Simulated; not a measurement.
# H-GeGe-H chair monolayer in a perpendicular field

Aim: how the H-GeGe-H chair monolayer screens a field along its normal, and what the field does to its bands. A positive field points along +c.

Calculated with an electronic-structure code; plane-wave DFT, PBE-D3(BJ), built-in PAW.

This is a report of a sequence of runs, with most program output left out.

## Step 1: The starting structure

The cell holds 4 atoms: 2 H and 2 Ge. Cell: a = 3.960 Å, b = 3.960 Å, c = 38.620 Å, α = 90.0°, β = 90.0°, γ = 120.0°. Vacuum lies along c.

## Step 2: Relaxing the slab

The starting cell is a guess, so the in-plane lattice and the atoms are relaxed first, with the slab cut off from its images along the normal.

The input, input.yaml:

```yaml
crystal:
  lattice:
    - [3.96, 0.0, 0.0]
    - [-1.98, 3.429460599, 0.0]
    - [0.0, 0.0, 38.6199999984]
  atoms:
    - { symbol: H, position: [0.6666666667, 0.3333333333, 0.4505437597] }
    - { symbol: Ge, position: [0.6666666667, 0.3333333333, 0.4896426722] }
    - { symbol: Ge, position: [0.3333333333, 0.6666666667, 0.5103573278] }
    - { symbol: H, position: [0.3333333333, 0.6666666667, 0.5494562403] }
  periodic: [true, true, false]
kpoints:
  mp_grid: { grid: [12, 12, 1] }
hamiltonian:
  xc: pbe
  dispersion: d3bj
scf:
  occupations: { method: fermi_dirac, width: 0.05 }
  convergence: { dr2_threshold: 1.0e-09 }
relax:
  f_tol: 0.004
  max_steps: 90
  cell: {}
output:
  write_potential: true
  write_density: true
  volumetric_format: npy
```

On the command line:

```sh
> dft run input.yaml --threads 2 --pin off --max-ram 3072MiB --backend cpu --events-out ev --progress --plain --runs-dir out
```

The job ended after 31 s (2 threads of Arm Neoverse V1, shared host; peak memory 0.73 GiB).

Step by step:

```tsv
step	energy less that of the first step (eV)	largest force component (eV/Å)	volume (Å³)
1	0.0000	0.7320	524.49
2	-0.0374	0.1915	536.87
3	-0.0433	0.0795	546.85
4	-0.0449	0.0093	546.59
5	-0.0449	0.0017	546.52
6*	-0.0465	0.0022	546.52
```

Relaxation steps marked * repeat the geometry before them on a plane-wave basis chosen anew for their cell, so energy and pressure can jump there.

The run keeps the 12 symmetry operations that it works with, so distortions that break them were not tested.

```tsv
cell as run	before	after	change
a (Å)	3.960	4.042	+2.1 %
b (Å)	3.960	4.042	+2.1 %
```

The atoms that moved most (Å, along periodic axes as changes of fractional coordinates times the final cell, across vacuum about the mean position):

```tsv
atom	dx	dy	dz	length
Ge3	0.000	0.000	-0.029	0.029
Ge2	0.000	0.000	0.029	0.029
H4	0.000	0.000	0.011	0.011
H1	0.000	0.000	-0.011	0.011
```

Final coordinates:

```xyz
4
Lattice="4.0423 0.0000 0.0000 -2.0212 3.5008 0.0000 0.0000 0.0000 38.6200" Properties=species:S:1:pos:R:3
H     2.0212    1.1669   17.3886
Ge    2.0212    1.1669   18.9389
Ge    0.0000    2.3338   19.6811
H     0.0000    2.3338   21.2314
```

The lattice constant a goes from 3.960 to 4.042 Å.

## Step 3: Atoms held, field 0

A sawtooth potential applies the field, turning back in the middle of the vacuum. With the dipole correction the typed value is the field outside the slab. The induced dipole is small, so the SCF threshold is tight.

The cell differs from the one that the last finished run ended in (c 38.620 → 21.843 Å).

The input, input.yaml:

```yaml
crystal:
  lattice:
    - [4.0423259636, 0.0, 0.0]
    - [-2.0211629818, 3.5007569748, 0.0]
    - [0.0, 0.0, 21.8427481043]
  atoms:
    - { symbol: H, position: [0.6666666667, 0.3333333333, 0.412036066] }
    - { symbol: Ge, position: [0.6666666667, 0.3333333333, 0.4830123457] }
    - { symbol: Ge, position: [0.3333333333, 0.6666666667, 0.5169876543] }
    - { symbol: H, position: [0.3333333333, 0.6666666667, 0.587963934] }
kpoints:
  mp_grid: { grid: [12, 12, 1] }
  band_path:
    path: [[0, 0, 0], [0.5, 0, 0], [0.33333333, 0.33333333, 0], [0, 0, 0]]
    npoints: 16
hamiltonian:
  xc: pbe
  dispersion: d3bj
scf:
  occupations: { method: fermi_dirac, width: 0.02585 }
  convergence: { dr2_threshold: 1.0e-10 }
efield:
  axis: 3
  dipole_correction: true
  ramp_position: 0.97
  ramp_width: 0.06
  amplitude: 0
output:
  dos: { projected: true, e_range: [-6, 5] }
  write_potential: true
  write_density: true
  volumetric_format: npy
  elf: true
```

It took 10 s on 2 threads; peak memory 0.51 GiB.

Numbers from this step:

| Item | Value |
| --- | --- |
| gap on the k-mesh | 1.112 eV |
| dipole along the normal | -1.40e-7 e·Å |
| gap along the path | 1.112 eV |
| smallest direct gap along the path | 1.112 eV |
| ionisation energy, upper face | 4.894 eV |
| electron affinity, upper face | 3.782 eV |
| gap, the smaller of path and mesh | 1.112 eV |

Running mean over a fixed 2.8 Å (it still follows the layers) of the planar mean; the ramp of the sawtooth is left out. Electron's electrostatic potential energy less the Fermi level against z:

```tsv
z (Å)	electron's electrostatic potential energy less the Fermi level (eV)
2.91	4.33
3.35	4.33
3.79	4.33
4.22	4.33
4.66	4.33
5.10	4.33
5.53	4.33
5.97	4.33
6.41	4.32
6.84	4.30
7.28	4.21
7.72	3.90
8.15	3.57
8.59	2.89
9.03	1.48
9.47	-0.559
9.90	-2.67
10.34	-4.10
10.78	-4.67
11.07	-4.67
11.50	-4.10
11.94	-2.67
12.38	-0.559
12.81	1.48
13.25	2.89
13.69	3.57
14.12	3.90
14.56	4.21
15.00	4.30
15.44	4.32
15.87	4.33
16.31	4.33
16.75	4.33
17.18	4.33
17.62	4.33
18.06	4.33
18.49	4.33
18.93	4.33
```

The density of states has structure finer than the step of the table below, so its rows give means over 0.25 eV, whole bins alone (the curve runs from -6 to 2.52 eV). Peaks (eV: height): -4.180: 5.23, -3.900: 6.68, -3.600: 3.97, -3.350: 6.18, -3.080: 7.58, 1.910: 1.60.

Table of density of states by energy, zero at the Fermi level of the run, which the smearing sets inside the gap; means over each step:

```tsv
energy (eV)	density of states (states/eV a cell)
-4.50	0
-4.25	1.13
-4.00	3.59
-3.75	1.26
-3.50	3.16
-3.25	4.87
-3.00	2.29
-2.75	1.04
-2.50	1.05
-2.25	1.38
-2.00	1.23
-1.75	0.820
-1.50	0.665
-1.25	0.522
-1.00	0.446
-0.75	0.341
-0.50	0.0264
-0.25	0
0.00	0
0.25	0
0.50	0.00165
0.75	0.0263
1.00	0.0586
1.25	0.0933
1.50	0.686
1.75	1.29
2.00	1.36
2.25	0.926
```

Projected DOS per atom over height of the atomic layer and energy from the Fermi level. Layers: H Ge Ge H from below.

Ten even steps from '0' (0.00 states/eV) to '9' (1.17 states/eV), each cell a mean:
```
0330
0550
0330
0000
0000
0000
0000
0000
0110
0220
0220
0440
0550
0440
5885
5995
2882
1331
0000
0000
0000
0000
```
Columns: height of the atomic layer (Å) from 9 to 12.8 (not evenly spaced); rows upwards: energy from the Fermi level (eV) from -5.96 to 2.5.

The electronic bands at the labelled points (eV, zero at the Fermi level of the run, which the smearing sets inside the gap):

```tsv
point	band 12	band 13	band 14	band 15	band 16	band 17	band 18	band 19
Γ	-6.80	-3.07	-0.57	-0.57	0.55	3.21	3.59	3.59
halfway	-7.02	-3.51	-3.11	-1.48	1.73	3.72	3.89	4.95
M	-8.27	-4.20	-3.37	-2.09	1.40	3.21	4.13	6.06
halfway	-8.41	-4.07	-3.43	-3.02	3.04	3.39	4.31	4.74
K	-8.99	-3.82	-3.63	-3.63	3.76	3.99	3.99	6.29
halfway	-7.16	-3.62	-3.21	-2.15	3.19	3.23	3.89	4.76
Γ	-6.80	-3.07	-0.57	-0.57	0.55	3.21	3.59	3.59
```

Valence density in the ca plane at fractional y = 0.333, with atoms of H and Ge within 0.2 Å of it. It is the smooth field of the valence electrons, not physical close to the nuclei.

Ten steps, logarithmic in the rise over the least value, from '0' (0 e/Å³) to '9' (38 e/Å³), each cell a mean:
```
00000000000000000000000111100000000000000000
00000000000000000000111233110000000000000000
00000000000000000001222587310000000000000000
00000000000000000001322698410000000000000000
00000000000000000001222476310000000000000000
00000000000000000000011122110000000000000000
00000000000000000000000011100000000000000000
00000000000000000000000001100000000000000000
00000000000000000000000000000000000000000000
00000000000000000000000000000000000000000000
00000000000000000000000001100000000000000000
```
Columns run along c (16.0 Å, from fractional 0.08 to 0.81 of the cell), rows up along a (4.0 Å). Atoms in or near the plane, at fractional coordinates: H at (0.41, 0.67), Ge at (0.48, 0.67).

Electrostatic potential energy in the ca plane at fractional y = 0.333, with atoms of H and Ge within 0.2 Å of it. With pseudopotentials it is smooth inside the atoms' cores, unlike the true potential.

Ten even steps from '0' (-28 eV) to '9' (2 eV), each cell a mean:
```
99999999999999999999998766789999999999999999
99999999999999999999886201479999999999999999
99999999999999999996353000068999999999999999
99999999999999999994022000058999999999999999
99999999999999999997464000168999999999999999
99999999999999999999987312589999999999999999
99999999999999999999998777889999999999999999
99999999999999999999999988888999999999999999
99999999999999999999999988778999999999999999
99999999999999999999999988778999999999999999
99999999999999999999999988888999999999999999
```
Columns run along c (16.0 Å, from fractional 0.08 to 0.81 of the cell; values clipped at the 3rd and 97th percentile), rows up along a (4.0 Å). Atoms in or near the plane, at fractional coordinates: H at (0.41, 0.67), Ge at (0.48, 0.67).

ELF in the ca plane at fractional y = 0.333, with atoms of H and Ge within 0.2 Å of it. It is the smooth field of the valence electrons, not physical close to the nuclei.

Ten even steps from '0' (0.00 × 1e-1) to '9' (9.99 × 1e-1), each cell a mean:
```
00000000000000013677643345653100000000000000
00000000000000147999985323453100000000000000
00000000000000379999995200343100000000000000
00000000000000379999995100243100000000000000
00000000000000269999995201343100000000000000
00000000000000147999974333553100000000000000
00000000000000002466533356653101100000000000
00000000000000000001101356543223431000000000
00000000000000000000000245433346653100000000
00000000000000000000000245433246653100000000
00000000000000000011111356643223321000000000
```
Columns run along c (16.0 Å, from fractional 0.08 to 0.81 of the cell), rows up along a (4.0 Å). Atoms in or near the plane, at fractional coordinates: H at (0.41, 0.67), Ge at (0.48, 0.67).

The gap is 1.11 eV, with the valence edge 4.89 eV and the conduction edge 3.78 eV under the upper vacuum level.

## Step 4: Single point, field 0.1 V/Å

Changes to input.yaml since step 3:

```diff
@@ -26,5 +26,4 @@
   ramp_width: 0.06
-  amplitude: 0
+  amplitude: 0.1
 output:
-  dos: { projected: true, e_range: [-6, 5] }
   write_potential: true
@@ -32,2 +31 @@
   volumetric_format: npy
-  elf: true
```

Elapsed: 11 s, on 2 threads; peak memory 0.48 GiB.

The dipole is 0.0299 e·Å, and the gap 1.112 eV.

## Step 5: Atoms held, field -0.1 V/Å

Changes to input.yaml since step 4:

```diff
@@ -26,3 +26,3 @@
   ramp_width: 0.06
-  amplitude: 0.1
+  amplitude: -0.1
 output:
```

Elapsed: 11 s, on 2 threads; peak memory 0.48 GiB; 21 s of CPU time.

The dipole is -0.0299 e·Å, and the gap 1.112 eV.

## Step 6: Response, atoms held

This step: plane-wave DFT, PBE-D3(BJ), built-in PAW; response to a field along the normal, atoms held.

The dipoles give the slope, and the difference of two potentials shows where the field is screened.

This step gave:

- equivalent conductor thickness p/(ε₀AE): 3.823 Å
- distance between the outer atoms: 3.843 Å

The dipole of the cell by applied field:

```tsv
applied field (V/Å)	dipole of the cell (e·Å)
-0.1000	-0.0299
0.0000	-1.4e-7
0.1000	0.0299
```

Local field over the applied field, running mean. From the potentials at -0.1 and 0.1 V/Å; running mean over 2.5 Å. Table of local field over applied field by z:

```tsv
z (Å)	local field over applied field
4.5	1.000
5.0	1.000
5.5	0.999
6.0	0.996
6.5	0.987
7.0	0.962
7.5	0.902
8.0	0.791
8.5	0.652
9.0	0.507
9.5	0.343
10.0	0.201
10.5	0.136
11.0	0.129
11.5	0.147
12.0	0.240
12.5	0.396
13.0	0.554
13.5	0.696
14.0	0.830
14.5	0.926
15.0	0.973
15.5	0.991
16.0	0.997
16.5	0.999
17.0	1.000
17.5	1.000
```

Electrons, planar mean, per unit field. Induced electron density against z:

```tsv
z (Å)	induced electron density (e/Å³ per V/Å)
4.5	3.8e-7
5.0	1.4e-6
5.5	4.8e-6
6.0	1.7e-5
6.5	5.5e-5
7.0	1.7e-4
7.5	5.0e-4
8.0	0.00130
8.5	0.00268
9.0	0.00278
9.5	5.2e-4
10.0	0.00124
10.5	0.00211
11.0	-3.8e-4
11.5	-0.00246
12.0	-6.1e-4
12.5	-0.00107
13.0	-0.00315
13.5	-0.00223
14.0	-9.8e-4
14.5	-3.6e-4
15.0	-1.2e-4
15.5	-3.8e-5
16.0	-1.1e-5
16.5	-3.3e-6
17.0	-9.1e-7
17.5	-2.6e-7
```

The smaller of the gaps on the path and on the k-mesh, counted as 0 under 0.03 eV. The gap stays at 1.11 eV for applied field from -0.1 to 0.1 V/Å.

By hand: between -0.1 and 0.1 V/Å the dipole changes by 0.05979 e·Å, a slope of 0.2990 e·Å²/V. A perfect conductor of thickness t has p = ε₀AEt, so t = 180.95 × 0.2990 / 14.151 = 3.82 Å (e/ε₀ = 180.95 V·Å, A in Å²).

The induced dipole is that of a conductor 3.82 Å thick.

## Step 7: Results

* gap without field: 1.11 eV
* ionisation energy, upper face: 4.89 eV
* electron affinity, upper face: 3.78 eV
* equivalent conductor thickness, atoms held: 3.82 Å

What this shows: The induced dipole equals that of a perfect conductor 3.82 Å thick, while the outer atoms lie 3.84 Å apart; an out-of-plane ε follows only once a thickness t is chosen, by 1 − 1/ε = 3.82 Å / t. The gap stays within 0.01 eV of 1.11 eV over the fields run, up to 0.1 V/Å in size. Semilocal functionals give gaps that are too small, and excitons are not included. Spin-orbit coupling is left out.

[Logs are printed without paths, hosts, clocks, repeated set-up lines and the standing remarks that a program may print on its own settings, such as how far it seeks lower states.]

[Hosts, paths, dates, database ids (printed as entryN), source tags and the programs' standing remarks are cut or masked in the printed files.]

[Maps of the electrostatic potential energy from the program leave out the sawtooth potential of an applied field or a dipole correction, so their vacuum need not be flat; planar profiles and work functions include it.]

[The density of states shown here was stored with 400 of the rows of the run's finer table, so its peaks can read low, often by over a quarter, or be missed, and its means over a window can be off by a tenth or more.]
